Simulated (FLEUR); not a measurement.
# Magnetic state of KNiF3 from several starts, part 2 of 3

Does KNiF3 prefer parallel or opposed moments?

FLEUR MaX-R8.1; PBEsol; all-electron FLAPW, Dirac cores, scalar-relativistic bands.

So far. Step 2 (Order 1, typed as ferro +): After 22 cycles the largest moment stands at 1.75 μB.

The database entry behind the starting cell differs from later determinations by our own check (about 0.35 % short), so it need not match the best structure at ambient conditions.

## 3. Run 2 (antiferro q=(0,1/2,1/2) +-)

Another pattern of signs weighs the neighbour shells otherwise.

This order needs a doubled cell of 10 atoms. The mesh is halved along the doubled vector, so that both cells sample the same points. The k list default-1 (kpts.xml, not shown) is a Γ-centred 6×3×6 mesh.

inp.xml

```
<?xml version="1.0" encoding="UTF-8" standalone="no"?>
<fleurInput fleurInputVersion="0.39">
   <comment>
      KNiF3
   </comment>
   <calculationSetup>
      <cutoffs Kmax="4.4" Gmax="13.2" GmaxXC="13.2" numbands="0"/>
      <scfLoop itmax="130" minDistance="0.00002" maxIterBroyd="15" imix="Anderson" alpha="0.05" precondParam="0.0" spinf="2.0" sdNocoIR="T"/>
      <coreElectrons ctail="T" frcor="F" kcrel="0" coretail_lmax="0"/>
      <xcFunctional name="PBEs" relativisticCorrections="F"/>
      <magnetism jspins="2"/>
      <soc l_soc="F" theta="0.0" phi="0.0" spav="F"/>
      <expertModes spex="0" secvar="F"/>
      <geometryOptimization l_f="F" forcealpha="1.0" forcemix="BFGS" epsdisp="0.00001" epsforce="0.00001"/>
      <ldaU l_linMix="F" mixParam="0.05" spinf="1.0"/>
   </calculationSetup>
   <cell>
      <bzIntegration valenceElectrons="96.0" mode="hist" fermiSmearingEnergy="0.00183747">
         <kPointListSelection listName="default-1"/>
         <xi:include xmlns:xi="http://www.w3.org/2001/XInclude" href="kpts.xml"> </xi:include>
      </bzIntegration>
      <xi:include xmlns:xi="http://www.w3.org/2001/XInclude" href="sym.xml"> </xi:include>
      <bulkLattice scale="1.0">
         <bravaisMatrix>
            <row-1>    7.5589044983999996     0.0000000000000000     0.0000000000000000</row-1>
            <row-2>    0.0000000000000000    15.1178089967999991     0.0000000000000000</row-2>
            <row-3>    0.0000000000000000     7.5589044983999996     7.5589044983999996</row-3>
         </bravaisMatrix>
      </bulkLattice>
   </cell>
   <atomSpecies>
      <species name="Potassium (K)" element="K" atomicNumber="19">
         <mtSphere radius="2.8" gridPoints="925" logIncrement="0.013"/>
         <atomicCutoffs lmax="10" lnonsphr="8"/>
         <electronConfig flipSpins="F">
            <coreConfig>(1s1/2) (2s1/2) (2p1/2) (2p3/2)</coreConfig>
            <valenceConfig>(3s1/2) (3p1/2) (3p3/2) (4s1/2)</valenceConfig>
            <stateOccupation state="(4s1/2)" spinUp="0.500000" spinDown="0.500000"/>
         </electronConfig>
         <energyParameters s="4" p="4" d="3" f="4"/>
         <lo type="SCLO" l="0" n="3" eDeriv="0"/>
         <lo type="SCLO" l="1" n="3" eDeriv="0"/>
      </species>
      <species name="Nickel (Ni2.002" element="Ni" atomicNumber="28">
         <mtSphere radius="2.35" gridPoints="777" logIncrement="0.016"/>
         <atomicCutoffs lmax="8" lnonsphr="6"/>
         <electronConfig flipSpins="F">
            <coreConfig>(1s1/2) (2s1/2) (2p1/2) (2p3/2)</coreConfig>
            <valenceConfig>(3s1/2) (3p1/2) (3p3/2) (4s1/2) (3d3/2) (3d5/2)</valenceConfig>
            <stateOccupation state="(3d3/2)" spinUp="2.0" spinDown="1.2"/>
            <stateOccupation state="(3d5/2)" spinUp="3.0" spinDown="1.8"/>
         </electronConfig>
         <energyParameters s="4" p="4" d="3" f="4"/>
         <lo type="SCLO" l="0" n="3" eDeriv="0"/>
         <lo type="SCLO" l="1" n="3" eDeriv="0"/>
      </species>
      <species name="Nickel (Ni-2.002" element="Ni" atomicNumber="28">
         <mtSphere radius="2.35" gridPoints="777" logIncrement="0.016"/>
         <atomicCutoffs lmax="8" lnonsphr="6"/>
         <electronConfig flipSpins="F">
            <coreConfig>(1s1/2) (2s1/2) (2p1/2) (2p3/2)</coreConfig>
            <valenceConfig>(3s1/2) (3p1/2) (3p3/2) (4s1/2) (3d3/2) (3d5/2)</valenceConfig>
            <stateOccupation state="(3d3/2)" spinUp="1.2" spinDown="2.0"/>
            <stateOccupation state="(3d5/2)" spinUp="1.8" spinDown="3.0"/>
         </electronConfig>
         <energyParameters s="4" p="4" d="3" f="4"/>
         <lo type="SCLO" l="0" n="3" eDeriv="0"/>
         <lo type="SCLO" l="1" n="3" eDeriv="0"/>
      </species>
      <species name="Fluorine (F)" element="F" atomicNumber="9">
         <mtSphere radius="1.33" gridPoints="441" logIncrement="0.024"/>
         <atomicCutoffs lmax="6" lnonsphr="4"/>
         <electronConfig flipSpins="F">
            <coreConfig>(1s1/2)</coreConfig>
            <valenceConfig>(2s1/2) (2p1/2) (2p3/2)</valenceConfig>
            <stateOccupation state="(2p1/2)" spinUp="0.833333" spinDown="0.833333"/>
            <stateOccupation state="(2p3/2)" spinUp="1.666667" spinDown="1.666667"/>
         </electronConfig>
         <energyParameters s="2" p="2" d="3" f="4"/>
      </species>
   </atomSpecies>
   <atomGroups>
      <atomGroup species="Potassium (K)">
         <relPos label="                   1">.0000000000 .0000000000 .0000000000</relPos>
         <relPos label="                   2">.0000000000 1.000/2.000 .0000000000</relPos>
         <force calculate="T" relaxXYZ="TTT"/>
      </atomGroup>
      <atomGroup species="Nickel (Ni2.002">
         <relPos label="                   3">1.000/2.000 .0000000000 1.000/2.000</relPos>
         <force calculate="T" relaxXYZ="TTT"/>
      </atomGroup>
      <atomGroup species="Nickel (Ni-2.002">
         <relPos label="                   4">1.000/2.000 1.000/2.000 1.000/2.000</relPos>
         <force calculate="T" relaxXYZ="TTT"/>
      </atomGroup>
      <atomGroup species="Fluorine (F)">
         <relPos label="                   5">1.000/2.000 1.000/4.000 .0000000000</relPos>
         <relPos label="                   6">1.000/2.000 -1.000/4.000 .0000000000</relPos>
         <force calculate="T" relaxXYZ="TTT"/>
      </atomGroup>
      <atomGroup species="Fluorine (F)">
         <relPos label="                   7">.0000000000 .0000000000 1.000/2.000</relPos>
         <force calculate="T" relaxXYZ="TTT"/>
      </atomGroup>
      <atomGroup species="Fluorine (F)">
         <relPos label="                   8">.0000000000 1.000/2.000 1.000/2.000</relPos>
         <force calculate="T" relaxXYZ="TTT"/>
      </atomGroup>
      <atomGroup species="Fluorine (F)">
         <relPos label="                   9">1.000/2.000 -1.000/4.000 1.000/2.000</relPos>
         <relPos label="                  10">1.000/2.000 1.000/4.000 1.000/2.000</relPos>
         <force calculate="T" relaxXYZ="TTT"/>
      </atomGroup>
   </atomGroups>
   <output dos="F" band="F" slice="F">
      <bandDOS minEnergy="-.5*Htr" maxEnergy="0.5*Htr" sigma="0.015" storeEVData="T"/>
      <plotting iplot="0" polar="F">
         <plot TwoD="T" vec1="  1.0  0.0  0.0" vec2="  0.0  1.0  0.0" vec3="  0.0  0.0  1.0" zero="  0.0  0.0  0.0" file="plot"/>
      </plotting>
      <moessbauerParams electricFieldGradient="F" isomerShift="F" coreHyperfine="F" valenceHyperfine="F"/>
   </output>
</fleurInput>
```

crystal.txt

```
KNiF3
&input film=F cartesian=F /
4.00000000000  0.00000000000  0.00000000000
0.00000000000  8.00000000000  0.00000000000
0.00000000000  4.00000000000  4.00000000000
1.8897261246
1.0 1.0 1.0

10
19 0.00000000000  0.00000000000  0.00000000000
19 0.00000000000  0.50000000000  0.00000000000
28 0.50000000000  0.00000000000  0.50000000000 : 2.002
28 0.50000000000  0.50000000000  0.50000000000 : -2.002
9 0.50000000000  0.25000000000  0.00000000000
9 0.50000000000  0.75000000000  0.00000000000
9 0.00000000000  0.00000000000  0.50000000000
9 0.00000000000  0.50000000000  0.50000000000
9 0.50000000000  0.75000000000  0.50000000000
9 0.50000000000  0.25000000000  0.50000000000

&kpt div1=6 div2=3 div3=6 gamma=T /
```

The run is started by

```bash
$ OMP_NUM_THREADS=1 inpgen -f crystal.txt > inpgen.log  # inp.xml is then edited as shown
$ OMP_NUM_THREADS=1 mpirun -n 4 fleur_MPI > fleur.log
```

What it wrote:

```text
[banner, memory and clock lines left out]
Welcome to FLEUR        (www.flapw.de)
      MaX-Release 8.1          (www.max-centre.eu)

 ========== k-point set info ==========
 Selected k-point list: default-1
 k-point list type: mesh
 6 x 3 x 6
 Number of k points: 32

 ------------Calculation Setup---------------------------
 Number of PE/node        :            4
 Number of OMP-threads    :            1
 k-points in parallel     :            4
 pe's per k-point         :            1
 No of k-point loops      :            8
 Eigenvalue solver        :       lapack
 Number of basis functions:         1322
 Approximate size of matrices (H+S) per k-point:         0.026 GB
 Iteration:     1   Distance:      21.54412532 me/bohr^3
 Iteration:     2   Distance:      20.17386248 me/bohr^3
 Iteration:     3   Distance:      12.17656429 me/bohr^3
 Iteration:     4   Distance:       8.55245211 me/bohr^3
 Iteration:     5   Distance:       4.77594070 me/bohr^3
 Iteration:     6   Distance:       0.84975875 me/bohr^3
 Iteration:     7   Distance:       0.85828265 me/bohr^3
 Iteration:     8   Distance:       0.20686851 me/bohr^3
 Iteration:     9   Distance:       0.20574486 me/bohr^3
 Iteration:    10   Distance:       0.12346703 me/bohr^3
 Iteration:    11   Distance:       0.06439040 me/bohr^3
 Iteration:    12   Distance:       0.04579164 me/bohr^3
 Iteration:    13   Distance:       0.01294641 me/bohr^3
 Iteration:    14   Distance:       0.00857735 me/bohr^3
 Iteration:    15   Distance:       0.00552953 me/bohr^3
 Iteration:    16   Distance:       0.00516669 me/bohr^3
 Iteration:    17   Distance:       0.00349307 me/bohr^3
 Iteration:    18   Distance:       0.00158398 me/bohr^3
 Iteration:    19   Distance:       0.00066631 me/bohr^3
 Iteration:    20   Distance:       0.00027215 me/bohr^3
 Iteration:    21   Distance:       0.00027579 me/bohr^3
 Iteration:    22   Distance:       0.00008867 me/bohr^3
 Iteration:    23   Distance:       0.00002874 me/bohr^3
 Iteration:    24   Distance:       0.00001068 me/bohr^3

 ********************************************************************
 Run finished successfully
 Stop message:
   all done
 ********************************************************************

--- out.xml (last complete iteration) ---
<iteration numberForCurrentRun="   24" overallNumber="   24">
         [... left out ...]
         <bandgap value="0.7812721732" units="eV"/>
         <sumValenceSingleParticleEnergies value="-39.2356780041" units="Htr"/>
         <FermiEnergy value="0.3215334865" units="Htr"/>
         <valenceDensity>
            <mtCharges spin="1">
               <mtCharge atomType="1" total="3.9901312" s="1.0074620" p="2.9311844" d="0.0383371" f="0.0091065"/>
               <mtCharge atomType="2" total="9.2909288" s="1.1426811" p="3.1799802" d="4.8990308" f="0.0457668"/>
               <mtCharge atomType="3" total="7.6868574" s="1.1416454" p="3.1807376" d="3.2960598" f="0.0458366"/>
               <mtCharge atomType="4" total="2.6889907" s="0.7730381" p="1.9144726" d="0.0012576" f="0.0001804"/>
               <mtCharge atomType="5" total="2.7233382" s="0.7749794" p="1.9466882" d="0.0014197" f="0.0002050"/>
               <mtCharge atomType="6" total="2.6579441" s="0.7684835" p="1.8883622" d="0.0008949" f="0.0001673"/>
               <mtCharge atomType="7" total="2.6889830" s="0.7730383" p="1.9144645" d="0.0012577" f="0.0001804"/>
            </mtCharges>
            <mtCharges spin="2">
               <mtCharge atomType="1" total="3.9901312" s="1.0074620" p="2.9311844" d="0.0383370" f="0.0091065"/>
               <mtCharge atomType="2" total="7.6868566" s="1.1416448" p="3.1807367" d="3.2960606" f="0.0458365"/>
               <mtCharge atomType="3" total="9.2909297" s="1.1426817" p="3.1799811" d="4.8990302" f="0.0457669"/>
               <mtCharge atomType="4" total="2.6889910" s="0.7730381" p="1.9144728" d="0.0012576" f="0.0001804"/>
               <mtCharge atomType="5" total="2.6579431" s="0.7684819" p="1.8883629" d="0.0008949" f="0.0001673"/>
               <mtCharge atomType="6" total="2.7233386" s="0.7749811" p="1.9466870" d="0.0014197" f="0.0002050"/>
               <mtCharge atomType="7" total="2.6889831" s="0.7730383" p="1.9144646" d="0.0012577" f="0.0001804"/>
            </mtCharges>
            <spinDependentCharge spin="1" total="48.0000000" interstitial="6.9047218" mtSpheres="41.0952782"/>
            <spinDependentCharge spin="2" total="48.0000000" interstitial="6.9047213" mtSpheres="41.0952787"/>
            <totalCharge value="96.0000000000"/>
         </valenceDensity>
         [... left out ...]
         <magneticMomentsInMTSpheres units="muBohr">
            <globalMagMoment atomType="1" vec="0.00000   0.00000   0.00000"/>
            <localMagMoment atomType="1" vec="0.00000   0.00000   0.00000"/>
            <globalMagMoment atomType="2" vec="0.00000   0.00000   1.60407"/>
            <localMagMoment atomType="2" vec="0.00000   0.00000   1.60407"/>
            <globalMagMoment atomType="3" vec="0.00000   0.00000  -1.60407"/>
            <localMagMoment atomType="3" vec="0.00000   0.00000  -1.60407"/>
            <globalMagMoment atomType="4" vec="0.00000   0.00000   0.00000"/>
            <localMagMoment atomType="4" vec="0.00000   0.00000   0.00000"/>
            <globalMagMoment atomType="5" vec="0.00000   0.00000   0.06540"/>
            <localMagMoment atomType="5" vec="0.00000   0.00000   0.06540"/>
            <globalMagMoment atomType="6" vec="0.00000   0.00000  -0.06539"/>
            <localMagMoment atomType="6" vec="0.00000   0.00000  -0.06539"/>
            <globalMagMoment atomType="7" vec="0.00000   0.00000   0.00000"/>
            <localMagMoment atomType="7" vec="0.00000   0.00000   0.00000"/>
         </magneticMomentsInMTSpheres>
         [... left out ...]
         <totalEnergy value="    -4839.5153843687" units="Htr">
            <sumOfEigenvalues value="    -2714.2064005304">
               <coreElectrons value="-2674.9707225263"/>
               <valenceElectrons value="-39.2356780041"/>
            </sumOfEigenvalues>
            <densityCoulombPotentialIntegral value="-7280.3461376653"/>
            <densityEffectivePotentialIntegral value="-7607.7059115642"/>
            <chargeDenXCDenIntegral value="-250.4169971234"/>
            <FockExchangeEnergyValence value="0.0000000000"/>
            <FockExchangeEnergyCore value="0.0000000000"/>
         [... left out ...]
            <tkbTimesEntropy value="0.0000005755"/>
            <freeEnergy value="-4839.5153849442"/>
            <extrapolationTo0K value="-4839.5153846565"/>
         </totalEnergy>
         <densityConvergence units="me/bohr^3">
            <chargeDensity spin="1" distance="0.0000073507"/>
            <chargeDensity spin="2" distance="0.0000074082"/>
            <overallChargeDensity distance="0.0000101879"/>
            <spinDensity distance="0.0000106787"/>
         </densityConvergence>
      </iteration>
```

Elapsed: 4.2 min, on 4 MPI ranks of Intel Xeon 6975P-C (Granite Rapids), shared host; peak memory 0.85 GiB.

Spin moment in the muffin-tin sphere by atom:

```
atom  spin moment in the muffin-tin sphere (μB)
  K1                                       0.00
  K2                                       0.00
 Ni3                                       1.60
 Ni4                                      -1.60
  F5                                       0.00
  F6                                       0.00
  F7                                       0.07
  F8                                      -0.07
  F9                                       0.00
 F10                                       0.00
```

Numbers from this step:

- free energy: -131689.9224 eV
- program's band gap on this mesh (in a metal only a level spacing): 0.7813 eV
- magnetization: 0 μB
- final state: antiferromagnetic

It lies 169 meV a seeded atom under the first start, and its largest moment is 1.60 μB against 1.75 μB.

(Part 2 of 3 ends here.)

[Logs and program files are shortened in this print: banners, set-up blocks, solver, clock and traceback lines can be left out without a mark of their own.]

[Logs are printed without paths, hosts, clocks, repeated set-up lines and the standing remarks that a program may print on its own settings, such as how far it seeks lower states.]

[Hosts, paths, dates, database ids (printed as entryN), source tags and the programs' standing remarks are cut or masked in the printed files.]

[Where a cell is said to come from a database of computed structures, the database is the Materials Project.]
